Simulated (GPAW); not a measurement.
## A Zn chain with one S atom in line: converging a transmission

The cell holds 13 atoms: 12 Zn and 1 S. Cell: a = 9.000 Å, b = 9.000 Å, c = 33.033 Å, α = 90.0°, β = 90.0°, γ = 90.0°. Regions: left lead, 6 atoms (6 Zn); channel, 1 atom (1 S); right lead, 6 atoms (6 Zn). Vacuum lies along a and b. The structure is stacked along c, and the current runs across the ab planes.

```yaml
method: GPAW LCAO, PAW setups; Landauer transmission from Green's functions with principal layers (ASE), zero bias (and 1 further level or step)
program: GPAW 26.7.0
settings_of_one_run: DZP basis, PBE, grid spacing 0.2 Å, smearing width 0.1 eV, energies (-2, 2, 0.05) eV, broadening 0.0001 eV, 1×1×3 SCF mesh, 11 k-points along the leads, period 10.4 Å, temperature 500 K, bias (0.1, 0.2, 0.5, 1, 1.5, 2) V
cost: 18 runs, 16 min in all on 2 threads of Intel Xeon 6975P-C (Granite Rapids), shared host (the runs of this entry)
notes: The geometry was built from estimated bond lengths and not relaxed, so the numbers describe this model structure. The currents use the zero-bias T(E) throughout, which holds only while the bias is small against the distance to the nearest feature. Within about eight thermal energies of the Fermi level ln T(E) bends sharply from one computed energy to the next, or the lead’s channel count changes, so the thermal averages, above all the thermopower, rest on an interpolation that may be rough.
conductance_at_the_base_settings: 0.339 G₀
range_over_the_energy_step_0p0125_to_0p2_ev: 0.223 to 0.342 G₀
range_over_the_density_threshold_1p0e_6_to_0p1: 0.339 to 0.363 G₀
range_over_the_width_of_the_vacuum_box_5_to_13_a: 0.00742 to 0.341 G₀
range_over_the_lead_periods_between_scatterer_and_principal_layer_0_to_6: 0.296 to 0.360 G₀
```

At the base settings the conductance, averaged at 500 K, is 0.339 G₀. In the energy step, 0.05 eV already gives the conductance within 3 % of the finest value tried; currents at finite bias may need more.

[Logs are printed without paths, hosts, clocks, repeated set-up lines and the standing remarks that a program may print on its own settings, such as how far it seeks lower states.]

[Hosts, paths, dates, database ids (printed as entryN), source tags and the programs' standing remarks are cut or masked in the printed files.]
